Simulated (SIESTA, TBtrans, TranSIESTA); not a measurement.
## Green-function transport: K chain with an S atom bridging one bond

How does K chain with an S atom bridging one bond carry current as the voltage rises? The current runs along the third cell vector; the first and last atoms are layers of the leads.

Main program and level: SIESTA 5.4.2, TranSIESTA 5.4.2 and TBtrans 5.4.2; PBE, numerical atomic orbitals (DZP), PseudoDojo norm-conserving files converted to PSML; Green functions with half-infinite leads, in the first sound run; inputs show where later runs differ.

### Step 1. The starting structure

The cell holds 9 atoms: 8 K and 1 S. Cell: a = 9.000 Å, b = 9.000 Å, c = 33.000 Å, α = 90.0°, β = 90.0°, γ = 90.0°. Regions: left electrode layer, 2 atoms (2 K); scattering region, 5 atoms (4 K and 1 S); right electrode layer, 2 atoms (2 K). Vacuum lies along a and b. The structure's axis is c.

Coordinates:

```xyz
9
Lattice="9.0000 0.0000 0.0000 0.0000 9.0000 0.0000 0.0000 0.0000 33.0000" Properties=species:S:1:pos:R:3
K     4.5000    4.5000    2.0500
K     4.5000    4.5000    6.1500
K     4.5000    4.5000   10.2500
K     4.5000    4.5000   14.3500
S     6.4336    4.5000   16.5000
K     4.5000    4.5000   18.6500
K     4.5000    4.5000   22.7500
K     4.5000    4.5000   26.8500
K     4.5000    4.5000   30.9500
```

### Step 2. Bulk run of the lead

First the electrode alone: a periodic run of one principal layer, saved for the self-energies. Its Fermi level is the reference for all that follows.

The input, ELEC.fdf:

```
SystemLabel ELEC
NumberOfAtoms 2
NumberOfSpecies 2
%block ChemicalSpeciesLabel
  1 19 K
  2 16 S
%endblock ChemicalSpeciesLabel
LatticeConstant 1.0 Ang
%block LatticeVectors
  9.000000 0.000000 0.000000
  0.000000 9.000000 0.000000
  0.000000 0.000000 8.200000
%endblock LatticeVectors
AtomicCoordinatesFormat Ang
%block AtomicCoordinatesAndAtomicSpecies
  4.500000 4.500000 2.050000 1
  4.500000 4.500000 6.150000 1
%endblock AtomicCoordinatesAndAtomicSpecies
XC.Functional GGA
XC.Authors PBE
PAO.BasisSize DZP
PAO.EnergyShift 0.01 Ry
PAO.SplitNorm 0.15
Mesh.Cutoff 300 Ry
ElectronicTemperature 300 K
Spin non-polarized
MaxSCFIterations 200
SCF.MustConverge true
SCF.DM.Tolerance 0.0001
SCF.H.Tolerance 0.001 eV
SCF.Mixer.Method Pulay
SCF.Mixer.Weight 0.1
SCF.Mixer.History 10
WriteMullikenPop 1
%block kgrid.MonkhorstPack
  1 0 0 0.0
  0 1 0 0.0
  0 0 38 0.0
%endblock kgrid.MonkhorstPack
Diag.ParallelOverK true
TS.HS.Save true
TS.DE.Save true
```

Run with:

```sh
$ OMP_NUM_THREADS=1 mpirun -n 2 siesta ELEC.fdf > main.lead.out
```

The log of the run:

```text
[set-up: chosen lines alone; mixer, timer, moment and ruler lines and repeats of a warning are left out throughout]
                           *  WELCOME TO SIESTA  *
reinit: Reading from file ELEC.fdf
reinit: System Label: ELEC
Semicore shell(s) with  8 electrons included in the valence for K
%block PAO.Basis                 # Define Basis set
# WARNING: This information might be incomplete!
K                     4                    # Species label, number of l-shells
 n=3   0   1                         # n, l, Nzeta
   3.476
   1.000
 n=4   0   2                         # n, l, Nzeta
  10.012      7.726
   1.000      1.000
 n=3   1   1                         # n, l, Nzeta
   4.065
   1.000
 n=4   1   1                         # n, l, Nzeta
  10.012
   1.000
S                     2                    # Species label, number of l-shells
 n=3   0   2                         # n, l, Nzeta
   4.449      3.085
   1.000      1.000
 n=3   1   2 P   1                   # n, l, Nzeta, Polarization, NzetaPol
   5.501      3.851
   1.000      1.000
%endblock PAO.Basis
siesta: System type = bulk
initatomlists: Number of atoms, orbitals, and projectors:      2    18    36
redata: Spin configuration                          = none
redata: Mesh Cutoff                                 =   300.0000 Ry
redata: Max. number of SCF Iter                     =      200
Total number of electrons:    18.000000
siesta: k-grid: Number of k-points = 20
Attempting to read DM from file... Failed...
InitMesh: MESH = 96 x 96 x 90 = 829440
InitMesh: Mesh cutoff (required, used) =   300.000   314.456 Ry
[...]
iscf     Eharris(eV)        E_KS(eV)     FreeEng(eV)     dDmax    Ef(eV) dHmax(eV)
   scf:    1    -1634.157156    -1633.031569    -1633.035068  0.778918 -2.149949  1.629930
   scf:    2    -1633.053766    -1633.042741    -1633.046241  0.012377 -2.167944  1.420106
   scf:    3    -1633.107069    -1633.077777    -1633.081290  0.079554 -2.286819  0.030003
   scf:    4    -1633.077420    -1633.077652    -1633.081167  0.012947 -2.281526  0.140818
   scf:    5    -1633.078116    -1633.077904    -1633.081418  0.006148 -2.263057  0.006682
   scf:    6    -1633.077906    -1633.077905    -1633.081419  0.000256 -2.261892  0.002197
   scf:    7    -1633.077905    -1633.077905    -1633.081419  0.000091 -2.262230  0.000089
SCF Convergence by DM+H criterion
max |DM_out - DM_in|         :     0.0000914304
max |H_out - H_in|      (eV) :     0.0000894278
SCF cycle converged after 7 iterations
[...]
siesta: E_KS(eV) =            -1633.0779
[...]
Max    0.000000    constrained
[...]
siesta: Final energy (eV):
siesta:  Band Struct. =    -361.180557
siesta:       Kinetic =     559.771326
siesta:       Hartree =     898.515672
siesta:         Edftu =       0.000000
siesta:       Eso     =       0.000000
siesta:    Ext. field =       0.000000
siesta:         Exch. =    -322.120166
siesta:         Corr. =     -23.258345
siesta:     Bulk bias =       0.000000
siesta:   Exch.-corr. =    -345.378511
siesta:  Ion-electron =   -2399.981092
siesta:       Ion-ion =    -346.005300
siesta:       Ekinion =       0.000000
siesta: D3 dispersion =       0.000000
siesta:         Total =   -1633.077905
siesta:         Fermi =      -2.262230
[...]
WARNING: BASIS_ENTHALPY and BASIS_HARRIS_ENTHALPY files are deprecated. They will be removed in future releases.
[...]
Mulliken Atomic Populations:
Atom #   charge [q] valence [e]  Species
     1    -0.000000    9.000000  K
     2     0.000000    9.000000  K
--------------------
 Total     0.000000
[...]
Job completed
Job completed
```

Elapsed: 6.6 s, on 2 MPI ranks of Arm Neoverse V1, shared host; peak memory 0.48 GiB.

This step gave:

* free energy: -1633.0814 eV
* Fermi energy: -2.262 eV
* orbitals: 18
* largest coupling past the next principal layer: 0 eV

SIESTA lists orbital radii in bohr. The longest on the lead's atoms, 10.01 bohr, is 5.30 Å, so two such orbitals overlap up to 10.60 Å; the nearest atoms of layers two apart are 12.30 Å apart. The projectors of the pseudopotentials let the Hamiltonian reach a little farther than the overlap.

A principal layer may touch only the next one. The stored Hamiltonian has no element past the next layer.

### Step 3. The junction at zero bias, case first run

This step: PBE, numerical atomic orbitals (DZP), PseudoDojo norm-conserving files converted to PSML; open system by non-equilibrium Green functions (TranSIESTA 5.4.2).

The scattering region is made self-consistent with the leads attached; the density comes from a contour in the complex plane, and the charge is free to flow in or out.

The input, DEV.fdf:

```
SystemLabel DEV
NumberOfAtoms 9
NumberOfSpecies 2
%block ChemicalSpeciesLabel
  1 19 K
  2 16 S
%endblock ChemicalSpeciesLabel
LatticeConstant 1.0 Ang
%block LatticeVectors
  9.000000 0.000000 0.000000
  0.000000 9.000000 0.000000
  0.000000 0.000000 33.000000
%endblock LatticeVectors
AtomicCoordinatesFormat Ang
%block AtomicCoordinatesAndAtomicSpecies
  4.500000 4.500000 2.050000 1
  4.500000 4.500000 6.150000 1
  4.500000 4.500000 10.250000 1
  4.500000 4.500000 14.350000 1
  6.433611 4.500000 16.500000 2
  4.500000 4.500000 18.650000 1
  4.500000 4.500000 22.750000 1
  4.500000 4.500000 26.850000 1
  4.500000 4.500000 30.950000 1
%endblock AtomicCoordinatesAndAtomicSpecies
XC.Functional GGA
XC.Authors PBE
PAO.BasisSize DZP
PAO.EnergyShift 0.01 Ry
PAO.SplitNorm 0.15
Mesh.Cutoff 300 Ry
ElectronicTemperature 300 K
Spin non-polarized
MaxSCFIterations 200
SCF.MustConverge true
SCF.DM.Tolerance 0.002
SCF.H.Tolerance 0.03 eV
TS.SCF.DM.Tolerance 0.0001
TS.SCF.H.Tolerance 2.205e-04 Ry
SCF.Mixer.Method Pulay
SCF.Mixer.Weight 0.1
SCF.Mixer.History 10
WriteMullikenPop 1
%block kgrid.MonkhorstPack
  1 0 0 0.0
  0 1 0 0.0
  0 0 5 0.0
%endblock kgrid.MonkhorstPack
%block TS.Elecs
  Left
  Right
%endblock TS.Elecs
%block TS.Elec.Left
  HS ELEC.TSHS
  DM-init bulk
  chemical-potential Left
  semi-inf-direction -A3
  electrode-position 1
  bulk true
  Eta 0.0001 eV
  Out-of-core true
  tbt.Out-of-core false
%endblock TS.Elec.Left
%block TS.Elec.Right
  HS ELEC.TSHS
  DM-init bulk
  chemical-potential Right
  semi-inf-direction +A3
  electrode-position end -1
  bulk true
  Eta 0.0001 eV
  Out-of-core true
  tbt.Out-of-core false
%endblock TS.Elec.Right
%block TS.ChemPots
  Left
  Right
%endblock TS.ChemPots
%block TS.ChemPot.Left
  mu V/2
  contour.eq
    begin
      C-Left
      T-Left
    end
%endblock TS.ChemPot.Left
%block TS.Contour.C-Left
  part circle
  from -60.0 eV + V/2 to -10 kT + V/2
  points 40
  method g-legendre
%endblock TS.Contour.C-Left
%block TS.Contour.T-Left
  part tail
  from prev to inf
  points 10
  method g-fermi
%endblock TS.Contour.T-Left
%block TS.ChemPot.Right
  mu -V/2
  contour.eq
    begin
      C-Right
      T-Right
    end
%endblock TS.ChemPot.Right
%block TS.Contour.C-Right
  part circle
  from -60.0 eV - V/2 to -10 kT - V/2
  points 40
  method g-legendre
%endblock TS.Contour.C-Right
%block TS.Contour.T-Right
  part tail
  from prev to inf
  points 10
  method g-fermi
%endblock TS.Contour.T-Right
TS.Elecs.Neglect.Principal true
TS.Contours.Eq.Pole 2.5 eV
%block TS.Contours.nEq
  neq
%endblock TS.Contours.nEq
%block TS.Contour.nEq.neq
  part line
  from -|V|/2 - 5 kT to |V|/2 + 5 kT
  delta 0.02 eV
  method mid-rule
%endblock TS.Contour.nEq.neq
SaveElectrostaticPotential true
DM.UseSaveDM true
SolutionMethod transiesta
TS.Voltage 0 eV
TS.SCF.dQ.Converge false
TS.Contours.nEq.Eta 0.005 eV
```

Run with:

```sh
$ OMP_NUM_THREADS=1 mpirun -n 2 siesta DEV.fdf > main.scf0.out
```

The log of the run:

```text
[set-up: chosen lines alone; mixer, timer, moment and ruler lines and repeats of a warning are left out throughout]
                           *  WELCOME TO SIESTA  *
reinit: Reading from file DEV.fdf
reinit: System Label: DEV
Semicore shell(s) with  8 electrons included in the valence for K
# WARNING: This information might be incomplete!
siesta: System type = bulk
initatomlists: Number of atoms, orbitals, and projectors:      9    85   162
redata: Spin configuration                          = none
redata: Mesh Cutoff                                 =   300.0000 Ry
redata: Max. number of SCF Iter                     =      200
Total number of electrons:    78.000000
siesta: k-grid: Number of k-points = 3
ts: Voltage                                         =    0.0000 Volts
ts: Electronic temperature                          =  300.000000 K
ts: Solution method                                 =    BTD
ts:           >> Electrodes <<
ts: >> Left
ts:   Semi-infinite direction for electrode         = negative wrt. E3
ts:   Chemical shift                                =    0.000000 eV
ts:   Electronic temperature                        =  300.000000 K
ts:   Bulk H, S in electrode region                 =    T
ts: >> Right
ts:   Semi-infinite direction for electrode         = positive wrt. E3
ts:   Chemical shift                                =    0.000000 eV
ts:   Electronic temperature                        =  300.000000 K
ts:   Bulk H, S in electrode region                 =    T
ts:            >> Residual contour <<
ts:    Number of poles                              =   16
ts:          >> Equilibrium contour <<
 Left principal cell is perfect!
 Right principal cell is perfect!
Attempting to read DM, EDM from TSDE file... Failed...
Attempting to read DM from file... Failed...
transiesta: Initialization run using siesta
InitMesh: MESH = 96 x 96 x 360 = 3317760
InitMesh: Mesh cutoff (required, used) =   300.000   314.456 Ry
[...]
iscf     Eharris(eV)        E_KS(eV)     FreeEng(eV)     dDmax    Ef(eV) dHmax(eV)
   scf:    1    -6812.599842    -6824.365106    -6824.370889  0.820675 -2.315392 21.858319
   scf:    2    -6827.270083    -6827.638493    -6827.640715  0.260312 -2.015014  8.470892
   scf:    3    -6830.543191    -6829.552511    -6829.554846  0.174696 -2.258014  9.990438
   scf:    4    -6511.767354    -6732.528306    -6732.532775  2.374995 -1.548224 68.658403
   scf:    5    -6656.284374    -6695.798872    -6695.799796  0.413065 -1.380362 80.532043
   scf:    6    -6806.275420    -6755.132737    -6755.139971  0.711896 -1.638021 60.419544
   scf:    7    -6807.986777    -6783.126054    -6783.134819  0.635648 -1.770580 48.191648
   scf:    8    -6804.127125    -6829.151200    -6829.152559  2.202740 -2.406459 11.746220
   scf:    9    -6830.828417    -6830.026014    -6830.027494  0.052555 -2.423931  9.524750
   scf:   10    -6832.565420    -6831.535788    -6831.538424  0.133429 -2.393493  4.257365
   scf:   11    -6831.401669    -6831.470121    -6831.472670  0.012202 -2.398366  4.629372
   scf:   12    -6832.243071    -6831.957337    -6831.978324  0.123325 -2.379055  1.835590
   scf:   13    -6828.130340    -6830.883529    -6830.943342  0.516777 -2.307057  7.069030
   scf:   14    -6830.313599    -6831.758392    -6831.761744  0.649268 -2.407462  3.394663
   scf:   15    -6769.709189    -6812.380620    -6812.381549  2.274149 -2.081803 29.588118
   scf:   16    -6807.517132    -6809.986359    -6809.987025  0.122323 -2.051256 31.611267
   scf:   17    -6815.221923    -6812.651064    -6812.652336  0.118839 -2.081951 29.367260
   scf:   18    -6822.917361    -6817.994861    -6818.037877  0.329454 -2.197470 24.939561
   scf:   19    -6828.180760    -6823.411777    -6823.475418  0.377112 -2.236002 19.462864
   scf:   20    -6831.737368    -6828.001043    -6828.071601  0.470211 -2.263403 13.299893
   scf:   21    -6832.441167    -6830.521960    -6830.584636  0.393725 -2.284588  8.139250
   scf:   22    -6832.311613    -6831.562612    -6831.611559  0.275235 -2.302297  4.553321
   scf:   23    -6831.462492    -6831.513163    -6831.562989  0.011638 -2.299359  4.791008
   scf:   24    -6832.002015    -6831.781098    -6831.823038  0.112677 -2.308902  3.351269
[... further lines left out ...]
ts-q:    41.782    17.729     0.301    17.729     0.301  0.112E+00
ts-scf:    7    -8408.960540    -8408.969751    -8408.969751  0.012682 -2.336035  1.244339
ts-q:    41.773    17.729     0.301    17.729     0.301  0.104E+00
ts-scf:    8    -8408.944127    -8408.955638    -8408.955638  0.009013 -2.336035  1.097659
ts-q:    41.687    17.729     0.301    17.729     0.301  0.188E-01
ts-scf:    9    -8408.547647    -8408.764514    -8408.764514  0.082047 -2.336035  0.160248
ts-q:    41.669    17.729     0.301    17.729     0.301  0.757E-03
ts-scf:   10    -8408.667373    -8408.716917    -8408.716917  0.023074 -2.336035  0.496197
ts-q:    41.676    17.729     0.301    17.729     0.301  0.749E-02
ts-scf:   11    -8408.751862    -8408.734781    -8408.734781  0.008386 -2.336035  0.359345
ts-q:    41.696    17.729     0.301    17.729     0.301  0.279E-01
ts-scf:   12    -8408.843950    -8408.791429    -8408.791429  0.019650 -2.336035  0.068517
ts-q:    41.681    17.729     0.301    17.729     0.301  0.130E-01
ts-scf:   13    -8408.711923    -8408.751740    -8408.751740  0.015759 -2.336035  0.299802
ts-q:    41.703    17.729     0.301    17.729     0.301  0.349E-01
ts-scf:   14    -8408.861223    -8408.809194    -8408.809194  0.022936 -2.336035  0.038722
ts-q:    41.702    17.729     0.301    17.729     0.301  0.337E-01
ts-scf:   15    -8408.803559    -8408.806305    -8408.806305  0.001211 -2.336035  0.020981
ts-q:    41.701    17.729     0.301    17.729     0.301  0.321E-01
ts-scf:   16    -8408.798251    -8408.802182    -8408.802182  0.001636 -2.336035  0.003760
ts-q:    41.701    17.729     0.301    17.729     0.301  0.324E-01
ts-scf:   17    -8408.803433    -8408.802824    -8408.802824  0.000260 -2.336035  0.000125
ts-q:    41.701    17.729     0.301    17.729     0.301  0.324E-01
ts-scf:   18    -8408.802864    -8408.802844    -8408.802844  0.000009 -2.336035  0.000234
SCF Convergence by DM+H criterion
max |DM_out - DM_in|         :     0.0000086504
max |H_out - H_in|      (eV) :     0.0002337063
     Q(TS) - Q(dev)          :     0.0323944723
SCF cycle converged after 18 iterations
[...]
siesta: E_KS(eV) =            -6831.8853
[...]
Max    0.332302    constrained
[...]
Max    0.332302    constrained
[...]
transiesta: Charge distribution, target =     78.00000
Total charge                  [Q]  :     78.03239
Device                        [D]  :     41.70081
Left                          [E1] :    17.72939
Left                 / device [C1] :     0.30109
Right                         [E2] :    17.72939
Right                / device [C2] :     0.30109
Other                         [O]  :      0.27061
Excess charge                [dQ]  :  3.23945E-02
[...]
siesta: Final energy (eV):
siesta:  Band Struct. =   -1475.519487
siesta:       Kinetic =    2346.561242
siesta:       Hartree =    3930.820225
siesta:         Edftu =       0.000000
siesta:       Eso     =       0.000000
siesta:    Ext. field =       0.000000
siesta:         Exch. =   -1369.069016
siesta:         Corr. =    -100.577580
siesta:     Bulk bias =       0.000000
siesta:   Exch.-corr. =   -1469.646596
siesta:  Ion-electron =  -10326.988655
siesta:       Ion-ion =   -1312.631502
siesta:       Ekinion =       0.000000
siesta: D3 dispersion =       0.000000
siesta:         Total =   -6831.885286
ts:         E-dN  =       0.000000
ts:     Band Stru =    -750.914811
ts:       Kinetic =    1227.115399
ts:      Ion-elec =  -10784.460371
ts:         Total =   -8408.802844
siesta:         Fermi =      -2.336035
siesta: Atomic forces (eV/Ang):
siesta:      1    0.000146   -0.000000   -0.025075
siesta:      2   -0.000857    0.000000   -0.037395
siesta:      3    0.002089    0.000000    0.014172
siesta:      4    0.164724   -0.000000    0.061374
siesta:      5   -0.332302    0.000000    0.000000
siesta:      6    0.164724   -0.000000   -0.061374
siesta:      7    0.002089    0.000000   -0.014172
siesta:      8   -0.000857    0.000000    0.037395
siesta:      9    0.000146    0.000000    0.025075
siesta: ----------------------------------------
siesta:    Tot   -0.000099    0.000000    0.000000
[...]
WARNING: BASIS_ENTHALPY and BASIS_HARRIS_ENTHALPY files are deprecated. They will be removed in future releases.
[...]
Mulliken Atomic Populations:
Atom #   charge [q] valence [e]  Species
     1     0.000295    8.999705  K
     2    -0.015538    9.015538  K
     3    -0.006352    9.006352  K
     4     0.282261    8.717739  K
     5    -0.553728    6.553728  S
     6     0.282261    8.717739  K
     7    -0.006352    9.006352  K
     8    -0.015538    9.015538  K
     9     0.000295    8.999705  K
--------------------
 Total    -0.032394
dhscf: Vacuum level (max, mean) =    1.225914    0.138223 eV
[...]
Job completed
Job completed
```

It took 2.2 min on 2 MPI ranks; peak memory 0.87 GiB.

This step gave:

| Quantity | Value |
| --- | --- |
| orbitals | 85 |
| excess charge of the open region | 0.0324 e |

The open region is not held to a fixed charge; it ends 0.032 electron over neutrality, which can shift levels.

(Part 1 of 4 ends here.)

[Logs are printed without paths, hosts, clocks, repeated set-up lines and the standing remarks that a program may print on its own settings, such as how far it seeks lower states.]

[Hosts, paths, dates, database ids (printed as entryN), source tags and the programs' standing remarks are cut or masked in the printed files.]

[The hand estimate by Mott's formula is printed only where it lies within 25 % of the full integral.]
